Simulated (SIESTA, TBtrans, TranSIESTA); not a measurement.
**2 layers of 2H-MoTe2 between Pb(111) leads, the lead typed as fcc (relaxed at zero bias, lead layers held): electron transport**

A study of how the conductance of 2 layers of 2H-MoTe2 between Pb(111) leads, the lead typed as fcc (relaxed at zero bias, lead layers held) changes with the level of theory. The current runs along the third cell vector; the first and last atoms are layers of the leads.

Main program and level: SIESTA 5.4.2, TranSIESTA 5.4.2 and TBtrans 5.4.2; PBE, numerical atomic orbitals (DZP), PseudoDojo norm-conserving files converted to PSML; other levels are named step by step, in the first sound run; inputs show where later runs differ.

## (1) The starting structure

The cell holds 19 atoms: 13 Pb, 4 Te and 2 Mo. Cell: a = 3.557 Å, b = 3.557 Å, c = 50.989 Å, α = 90.0°, β = 90.0°, γ = 60.0°. Regions: left electrode layer, 3 atoms (3 Pb); scattering region, 13 atoms (7 Pb, 4 Te and 2 Mo); right electrode layer, 3 atoms (3 Pb). The structure's axis is c.

## (2) Relaxing the channel

Contact distances set the coupling to the leads, so they are relaxed before any transport step; the lead layers are held so that they stay copies of the electrode cell.

Contents of RELAX.fdf:

```
SystemLabel RELAX
NumberOfAtoms 19
NumberOfSpecies 3
%block ChemicalSpeciesLabel
  1 82 Pb
  2 52 Te
  3 42 Mo
%endblock ChemicalSpeciesLabel
LatticeConstant 1.0 Ang
%block LatticeVectors
  3.556747 0.000000 0.000000
  1.778374 3.080233 0.000000
  0.000000 0.000000 50.988862
%endblock LatticeVectors
AtomicCoordinatesFormat Ang
%block AtomicCoordinatesAndAtomicSpecies
  0.000000 0.000000 1.452036 1
  1.778374 1.026744 4.356108 1
  3.556747 2.053489 7.260180 1
  0.000000 0.000000 10.164251 1
  1.778374 1.026744 13.068323 1
  3.556747 2.053489 15.972395 1
  0.000000 0.000000 18.772395 2
  1.778374 1.026744 20.582395 3
  0.000000 0.000000 22.392395 2
  1.778374 1.026744 25.692395 2
  0.000000 0.000000 27.502395 3
  1.778374 1.026744 29.312395 2
  3.556747 2.053489 32.112395 1
  0.000000 0.000000 35.016467 1
  1.778374 1.026744 37.920539 1
  3.556747 2.053489 40.824611 1
  0.000000 0.000000 43.728683 1
  1.778374 1.026744 46.632754 1
  3.556747 2.053489 49.536826 1
%endblock AtomicCoordinatesAndAtomicSpecies
XC.Functional GGA
XC.Authors PBE
PAO.BasisSize DZP
PAO.EnergyShift 0.01 Ry
PAO.SplitNorm 0.15
Mesh.Cutoff 300 Ry
ElectronicTemperature 800 K
Spin non-polarized
MaxSCFIterations 100
SCF.MustConverge false
SCF.DM.Tolerance 0.0002
SCF.H.Tolerance 0.002 eV
SCF.Mixer.Method Pulay
SCF.Mixer.Weight 0.05
SCF.Mixer.History 10
WriteMullikenPop 1
%block kgrid.MonkhorstPack
  8 0 0 0.0
  0 8 0 0.0
  0 0 2 0.0
%endblock kgrid.MonkhorstPack
Diag.ParallelOverK true
MD.TypeOfRun Broyden
MD.Steps 40
MD.MaxForceTol 0.05 eV/Ang
MD.MaxDispl 0.15 Ang
Geometry.Must.Converge false
WriteForces true
WriteMDXmol true
%block Geometry.Constraints
  atom [1 -- 3]
  atom [17 -- 19]
%endblock Geometry.Constraints
```

Command:

```
> OMP_NUM_THREADS=1 mpirun -n 4 siesta RELAX.fdf > relax.out
```

What it wrote:

```text
[set-up: chosen lines alone; mixer, timer, moment and ruler lines and repeats of a warning are left out throughout]
                           *  WELCOME TO SIESTA  *
reinit: Reading from file RELAX.fdf
reinit: System Label: RELAX
Semicore shell(s) with 10 electrons included in the valence for Pb
Semicore shell(s) with 10 electrons included in the valence for Te
Semicore shell(s) with  8 electrons included in the valence for Mo
%block PAO.Basis                 # Define Basis set
# WARNING: This information might be incomplete!
Pb                    4                    # Species label, number of l-shells
 n=6   0   2                         # n, l, Nzeta
   5.458      3.944
   1.000      1.000
 n=6   1   2                         # n, l, Nzeta
   7.641      5.652
   1.000      1.000
 n=5   2   1                         # n, l, Nzeta
   3.677
   1.000
 n=6   2   1                         # n, l, Nzeta
   7.641
   1.000
Te                    4                    # Species label, number of l-shells
 n=5   0   2                         # n, l, Nzeta
   5.007      3.586
   1.000      1.000
 n=5   1   2                         # n, l, Nzeta
   6.342      4.603
   1.000      1.000
 n=4   2   1                         # n, l, Nzeta
   2.914
   1.000
 n=5   2   1                         # n, l, Nzeta
   6.342
   1.000
Mo                    5                    # Species label, number of l-shells
 n=4   0   1                         # n, l, Nzeta
   2.931
   1.000
 n=5   0   2                         # n, l, Nzeta
   7.780      5.825
   1.000      1.000
 n=4   1   1                         # n, l, Nzeta
   3.346
   1.000
 n=5   1   1                         # n, l, Nzeta
   7.780
   1.000
 n=4   2   2                         # n, l, Nzeta
   5.681      3.889
   1.000      1.000
%endblock PAO.Basis
siesta: System type = bulk
initatomlists: Number of atoms, orbitals, and projectors:     19   344   342
redata: Spin configuration                          = none
redata: Mesh Cutoff                                 =   300.0000 Ry
redata: Max. number of SCF Iter                     =      100
Total number of electrons:   274.000000
siesta: k-grid: Number of k-points = 77
  [ 1 -- 3 ]
  [ 17 -- 19 ]
                        Begin Broyden opt. move =      0
Attempting to read DM from file... Failed...
InitMesh: MESH = 36 x 36 x 540 = 699840
InitMesh: Mesh cutoff (required, used) =   300.000   309.984 Ry
[...]
iscf     Eharris(eV)        E_KS(eV)     FreeEng(eV)     dDmax    Ef(eV) dHmax(eV)
   scf:    1   -39794.206861   -40007.574539   -40007.721474  0.707232 -2.685951103.258042
   scf:    2    -5818.211892   -29293.381206   -29293.519172  1.715471 -3.410469984.987428
   scf:    3   -39150.376896   -40085.332954   -40085.449674  1.515969 -2.703719 48.492686
   scf:    4   -40116.780705   -40106.581102   -40106.699932  0.055265 -2.750058 29.753547
   scf:    5   -40116.740820   -40116.881092   -40117.007224  0.126153 -2.819245  7.764638
   scf:    6   -40116.130995   -40116.846078   -40116.978402  0.054090 -2.868473 11.606382
   scf:    7   -40118.884764   -40118.641406   -40118.766515  0.046729 -2.907385  5.140604
   scf:    8   -40118.756728   -40118.843827   -40118.967142  0.019494 -2.928981  5.050599
   scf:    9   -40111.019385   -40117.081095   -40117.211875  0.097947 -3.055570 15.043840
   scf:   10   -40117.149629   -40119.475204   -40119.596704  0.047614 -3.042679  6.086156
   scf:   11   -40118.613254   -40119.099546   -40119.220788  0.016546 -3.057101  8.656035
   scf:   12   -40119.622172   -40119.898281   -40120.023062  0.035441 -3.096908  1.603541
[... 218 or more further cycles, with the geometry moves between them ...]
   scf:    5   -40120.097285   -40120.082967   -40120.207412  0.002199 -3.110905  1.441220
   scf:    6   -40120.105279   -40120.096499   -40120.220795  0.000930 -3.111681  0.824600
   scf:    7   -40120.106699   -40120.104096   -40120.228192  0.001081 -3.112995  0.182295
   scf:    8   -40120.104285   -40120.104502   -40120.228497  0.000654 -3.113784  0.097092
   scf:    9   -40120.104255   -40120.104525   -40120.228563  0.000444 -3.113769  0.083567
   scf:   10   -40120.104736   -40120.104670   -40120.228672  0.000597 -3.114236  0.012460
   scf:   11   -40120.104708   -40120.104691   -40120.228679  0.000100 -3.114312  0.013696
   scf:   12   -40120.104670   -40120.104683   -40120.228679  0.000105 -3.114300  0.021046
   scf:   13   -40120.104705   -40120.104696   -40120.228686  0.000145 -3.114390  0.006897
   scf:   14   -40120.104697   -40120.104697   -40120.228687  0.000102 -3.114425  0.003988
   scf:   15   -40120.104695   -40120.104696   -40120.228687  0.000082 -3.114454  0.002019
   scf:   16   -40120.104695   -40120.104696   -40120.228687  0.000021 -3.114464  0.001393
SCF Convergence by DM+H criterion
max |DM_out - DM_in|         :     0.0000210811
max |H_out - H_in|      (eV) :     0.0013925014
SCF cycle converged after 16 iterations
[...]
siesta: E_KS(eV) =           -40120.1047
[...]
Max    0.041699    constrained
[...]
outcoor: Relaxed atomic coordinates (Ang):
[...]
siesta: Final energy (eV):
siesta:  Band Struct. =   -5723.140408
siesta:       Kinetic =   19534.500267
siesta:       Hartree =   22346.000258
siesta:         Edftu =       0.000000
siesta:       Eso     =       0.000000
siesta:    Ext. field =       0.000000
siesta:         Exch. =   -9653.352375
siesta:         Corr. =    -647.614464
siesta:     Bulk bias =       0.000000
siesta:   Exch.-corr. =  -10300.966839
siesta:  Ion-electron =  -63721.842469
siesta:       Ion-ion =   -7977.795913
siesta:       Ekinion =       0.000000
siesta: D3 dispersion =       0.000000
siesta:         Total =  -40120.104696
siesta:         Fermi =      -3.114464
siesta: Atomic forces (eV/Ang):
siesta:      1   -0.000000   -0.000000    0.018083
siesta:      2   -0.000000    0.000001   -0.018760
siesta:      3    0.000000   -0.000001   -0.079267
siesta:      4    0.000000   -0.000000   -0.014064
siesta:      5   -0.000001    0.000000    0.002743
siesta:      6   -0.000001    0.000001   -0.010974
siesta:      7   -0.000078   -0.000027    0.012233
siesta:      8    0.000064    0.000004   -0.003799
siesta:      9   -0.000004    0.000021   -0.041699
siesta:     10    0.000256    0.000154    0.025555
siesta:     11   -0.000299   -0.000183    0.010308
siesta:     12    0.000049    0.000030   -0.010505
siesta:     13    0.000000    0.000000    0.019414
siesta:     14   -0.000000   -0.000000   -0.003945
siesta:     15    0.000000    0.000000    0.029084
siesta:     16    0.000000    0.000000    0.028854
siesta:     17   -0.000000   -0.000000    0.040914
siesta:     18   -0.000001    0.000001   -0.012176
siesta:     19    0.000001   -0.000000   -0.000254
siesta: ----------------------------------------
siesta:    Tot   -0.000013   -0.000000   -0.008252
[...]
WARNING: BASIS_ENTHALPY and BASIS_HARRIS_ENTHALPY files are deprecated. They will be removed in future releases.
[...]
Mulliken Atomic Populations:
Atom #   charge [q] valence [e]  Species
     1    -0.001209   14.001209  Pb
     2     0.002942   13.997058  Pb
     3    -0.002819   14.002819  Pb
     4     0.002772   13.997228  Pb
     5    -0.007404   14.007404  Pb
     6    -0.111655   14.111655  Pb
     7     0.144205   15.855795  Te
     8    -0.069384   14.069384  Mo
     9     0.041761   15.958239  Te
    10     0.041752   15.958248  Te
    11    -0.069381   14.069381  Mo
    12     0.144314   15.855686  Te
    13    -0.111941   14.111941  Pb
    14    -0.007191   14.007191  Pb
    15     0.003135   13.996865  Pb
    16    -0.002829   14.002829  Pb
    17     0.002346   13.997654  Pb
    18    -0.001176   14.001176  Pb
    19     0.001762   13.998238  Pb
--------------------
 Total     0.000000
[...]
Job completed
Job completed
```

Elapsed: 20 min, on 4 MPI ranks of Arm Neoverse V1, shared host; peak memory 1.3 GiB.

Relaxation path:

```
step  energy less that of the first step (eV)
   1                                   0.0000
   2                                  -0.0148
   3                                  -0.0681
   4                                  -0.1013
   5                                  -0.0949
   6                                  -0.1095
   7                                  -0.1097
   8                                  -0.1215
   9                                  -0.1182
  10                                  -0.1282
  11                                  -0.1284
  12                                  -0.1300
  13                                  -0.1311
```

The atoms that moved most (Å):

```
atom     dx     dy      dz  length
Pb13  0.000  0.000   0.211   0.211
 Pb6  0.000  0.000  -0.210   0.210
 Te9  0.000  0.000   0.098   0.098
Te10  0.000  0.000  -0.093   0.093
Pb14  0.000  0.000   0.091   0.091
 Mo8  0.000  0.000   0.088   0.088
 Pb5  0.000  0.000  -0.087   0.087
Mo11  0.000  0.000  -0.083   0.083
```

The relaxed structure:

```xyz
19
Lattice="3.5567 0.0000 0.0000 1.7784 3.0802 0.0000 0.0000 0.0000 50.9889" Properties=species:S:1:pos:R:3 pbc="T T T"
Pb    0.0000    0.0000    1.4520
Pb    1.7784    1.0267    4.3561
Pb    3.5567    2.0535    7.2602
Pb    0.0000    0.0000   10.1325
Pb    1.7784    1.0267   12.9814
Pb    3.5567    2.0535   15.7626
Te    0.0000    0.0000   18.8425
Mo    1.7784    1.0267   20.6701
Te    0.0000    0.0000   22.4903
Te    1.7783    1.0267   25.5995
Mo    0.0000    0.0000   27.4190
Te    1.7784    1.0267   29.2468
Pb    3.5567    2.0535   32.3238
Pb    0.0000    0.0000   35.1073
Pb    1.7784    1.0267   37.9575
Pb    3.5567    2.0535   40.8481
Pb    0.0000    0.0000   43.7287
Pb    1.7784    1.0267   46.6328
Pb    3.5567    2.0535   49.5368
```

This step gave:

```yaml
free_energy: -40120.2287 eV
fermi_energy: -3.114 eV
orbitals: 344
largest_force_component_on_a_free_atom: 0.04170 eV/Å
geometry_steps: 14
```

The path lists 13 of the run's 14 geometries; the energy of the last one is missing from the table. From the first geometry to the last the energy changes by -0.132 eV.

## (3) One principal layer of the lead

This step: PBE, numerical atomic orbitals (DZP), PseudoDojo norm-conserving files converted to PSML; periodic bulk run (SIESTA 5.4.2).

System of this step: principal layer of the lead. The cell holds 3 atoms: 3 Pb. Cell: a = 3.557 Å, b = 3.557 Å, c = 8.712 Å, α = 90.0°, β = 90.0°, γ = 60.0°. The structure's axis is c.

The half-infinite leads enter through self-energies, which come from the Hamiltonian of one bulk principal layer. This run also gives the lead's Fermi level, to which the junction is matched.

Contents of ELEC.fdf:

```
SystemLabel ELEC
NumberOfAtoms 3
NumberOfSpecies 3
%block ChemicalSpeciesLabel
  1 82 Pb
  2 52 Te
  3 42 Mo
%endblock ChemicalSpeciesLabel
LatticeConstant 1.0 Ang
%block LatticeVectors
  3.556747 0.000000 0.000000
  1.778374 3.080233 0.000000
  0.000000 0.000000 8.712216
%endblock LatticeVectors
AtomicCoordinatesFormat Ang
%block AtomicCoordinatesAndAtomicSpecies
  0.000000 0.000000 1.452036 1
  1.778374 1.026744 4.356108 1
  3.556747 2.053489 7.260180 1
%endblock AtomicCoordinatesAndAtomicSpecies
XC.Functional GGA
XC.Authors PBE
PAO.BasisSize DZP
PAO.EnergyShift 0.01 Ry
PAO.SplitNorm 0.15
Mesh.Cutoff 300 Ry
ElectronicTemperature 300 K
Spin non-polarized
MaxSCFIterations 200
SCF.MustConverge true
SCF.DM.Tolerance 0.0001
SCF.H.Tolerance 0.001 eV
SCF.Mixer.Method Pulay
SCF.Mixer.Weight 0.05
SCF.Mixer.History 10
WriteMullikenPop 1
%block kgrid.MonkhorstPack
  8 0 0 0.0
  0 8 0 0.0
  0 0 12 0.0
%endblock kgrid.MonkhorstPack
Diag.ParallelOverK true
TS.HS.Save true
TS.DE.Save true
```

Command:

```
> OMP_NUM_THREADS=1 mpirun -n 4 siesta ELEC.fdf > dzp.lead.out
```

What it wrote:

```text
[set-up: chosen lines alone; mixer, timer, moment and ruler lines and repeats of a warning are left out throughout]
                           *  WELCOME TO SIESTA  *
reinit: Reading from file ELEC.fdf
reinit: System Label: ELEC
Semicore shell(s) with 10 electrons included in the valence for Pb
Semicore shell(s) with 10 electrons included in the valence for Te
Semicore shell(s) with  8 electrons included in the valence for Mo
%block PAO.Basis                 # Define Basis set
# WARNING: This information might be incomplete!
Pb                    4                    # Species label, number of l-shells
 n=6   0   2                         # n, l, Nzeta
   5.458      3.944
   1.000      1.000
 n=6   1   2                         # n, l, Nzeta
   7.641      5.652
   1.000      1.000
 n=5   2   1                         # n, l, Nzeta
   3.677
   1.000
 n=6   2   1                         # n, l, Nzeta
   7.641
   1.000
Te                    4                    # Species label, number of l-shells
 n=5   0   2                         # n, l, Nzeta
   5.007      3.586
   1.000      1.000
 n=5   1   2                         # n, l, Nzeta
   6.342      4.603
   1.000      1.000
 n=4   2   1                         # n, l, Nzeta
   2.914
   1.000
 n=5   2   1                         # n, l, Nzeta
   6.342
   1.000
Mo                    5                    # Species label, number of l-shells
 n=4   0   1                         # n, l, Nzeta
   2.931
   1.000
 n=5   0   2                         # n, l, Nzeta
   7.780      5.825
   1.000      1.000
 n=4   1   1                         # n, l, Nzeta
   3.346
   1.000
 n=5   1   1                         # n, l, Nzeta
   7.780
   1.000
 n=4   2   2                         # n, l, Nzeta
   5.681      3.889
   1.000      1.000
%endblock PAO.Basis
siesta: System type = bulk
initatomlists: Number of atoms, orbitals, and projectors:      3    54    54
redata: Spin configuration                          = none
redata: Mesh Cutoff                                 =   300.0000 Ry
redata: Max. number of SCF Iter                     =      200
Total number of electrons:    42.000000
siesta: k-grid: Number of k-points = 424
Attempting to read DM from file... Failed...
InitMesh: MESH = 36 x 36 x 96 = 124416
InitMesh: Mesh cutoff (required, used) =   300.000   335.573 Ry
[...]
iscf     Eharris(eV)        E_KS(eV)     FreeEng(eV)     dDmax    Ef(eV) dHmax(eV)
   scf:    1    -5745.541627    -5742.717935    -5742.721407  0.570425 -2.937668  2.752559
   scf:    2    -5742.849780    -5742.784228    -5742.787722  0.013266 -2.954263  2.556257
   scf:    3    -5743.472680    -5743.182819    -5743.187222  0.144544 -3.173395  0.051904
   scf:    4    -5743.179826    -5743.181603    -5743.186091  0.008983 -3.191870  0.142013
   scf:    5    -5743.183945    -5743.182905    -5743.187324  0.006446 -3.184874  0.016955
   scf:    6    -5743.182954    -5743.182931    -5743.187341  0.000773 -3.184014  0.002133
   scf:    7    -5743.182934    -5743.182933    -5743.187342  0.000074 -3.183973  0.000714
SCF Convergence by DM+H criterion
max |DM_out - DM_in|         :     0.0000735642
max |H_out - H_in|      (eV) :     0.0007142613
SCF cycle converged after 7 iterations
[...]
siesta: E_KS(eV) =            -5743.1829
[...]
Max    0.000000    constrained
[...]
siesta: Final energy (eV):
siesta:  Band Struct. =    -711.688896
siesta:       Kinetic =    2800.461695
siesta:       Hartree =    1054.896207
siesta:         Edftu =       0.000000
siesta:       Eso     =       0.000000
siesta:    Ext. field =       0.000000
siesta:         Exch. =   -1524.680410
siesta:         Corr. =    -104.251312
siesta:     Bulk bias =       0.000000
siesta:   Exch.-corr. =   -1628.931723
siesta:  Ion-electron =   -4697.635479
siesta:       Ion-ion =   -3271.973634
siesta:       Ekinion =       0.000000
siesta: D3 dispersion =       0.000000
siesta:         Total =   -5743.182933
siesta:         Fermi =      -3.183973
[...]
WARNING: BASIS_ENTHALPY and BASIS_HARRIS_ENTHALPY files are deprecated. They will be removed in future releases.
[...]
Mulliken Atomic Populations:
Atom #   charge [q] valence [e]  Species
     1    -0.000000   14.000000  Pb
     2     0.000000   14.000000  Pb
     3     0.000000   14.000000  Pb
--------------------
 Total    -0.000000
[...]
Job completed
Job completed
```

Elapsed: 8.8 s, on 4 MPI ranks; peak memory 0.78 GiB.

This step gave:

```yaml
free_energy: -5743.1873 eV
fermi_energy: -3.184 eV
orbitals: 54
largest_coupling_past_the_next_principal_layer: 0 eV
```

SIESTA lists orbital radii in bohr. The longest on the lead's atoms, 7.64 bohr, is 4.04 Å, so two such orbitals overlap up to 8.09 Å; the nearest atoms of layers two apart are 11.80 Å apart. The projectors of the pseudopotentials let the Hamiltonian reach a little farther than the overlap.

A principal layer may touch only the next one. The stored Hamiltonian has no element past the next layer.

[end of part 1 of 6]

[Logs are printed without paths, hosts, clocks, repeated set-up lines and the standing remarks that a program may print on its own settings, such as how far it seeks lower states.]

[Hosts, paths, dates, database ids (printed as entryN), source tags and the programs' standing remarks are cut or masked in the printed files.]

[The hand estimate by Mott's formula is printed only where it lies within 25 % of the full integral.]
